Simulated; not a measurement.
# Calculated records

## NaTaO2, from a guessed structure to a relaxed one

The structure is trigonal, space group R-3m (No. 166). Conventional cell: a = 2.937 Å, b = 2.937 Å, c = 17.939 Å, α = 90.00°, β = 90.00°, γ = 120.00°. Nearest to Ta lie 6 O at 2.19 Å. Nearest to Na lie 6 O at 2.34 Å. Nearest to O lie 3 Ta at 2.19 Å and 3 Na at 2.34 Å. Farther neighbours and most contacts between anions are not listed.

```yaml
method: DFT, PBE, plane-wave PAW, files of the set soft_1, scalar-relativistic, no spin, cell and ions relaxed at zero pressure; PAW set soft_1 (and 1 further level or step)
program: unnamed code
settings_of_one_run: cutoff 420 eV, 10×10×10 k-mesh, Fermi-Dirac occupations, smearing width 0.05 eV, PAW set soft 1
cost: 2 runs, 19 s in all on 4 threads of Arm Neoverse V1, shared host (the runs of this entry)
notes: Bands cross the Fermi level, so it is a metal or semimetal at this level. Spin-orbit coupling is left out, which can matter for elements this heavy. The runs have no spin, and magnetism wasn’t tested.
space_group_relaxed: R-3m
conventional_cell: a = 2.937, b = 2.937, c = 17.939 Å; α = 90.0°, β = 90.0°, γ = 120.0°
volume_per_atom: 11.16 Å³ (guess 10.86)
```

NaTaO2 relaxes to R-3m with a = 2.937, b = 2.937 and c = 17.939 Å. The guessed volume was 3 % too small.

[Logs are printed without paths, hosts, clocks, repeated set-up lines and the standing remarks that a program may print on its own settings, such as how far it seeks lower states.]

[Hosts, paths, dates, database ids (printed as entryN), source tags and the programs' standing remarks are cut or masked in the printed files.]
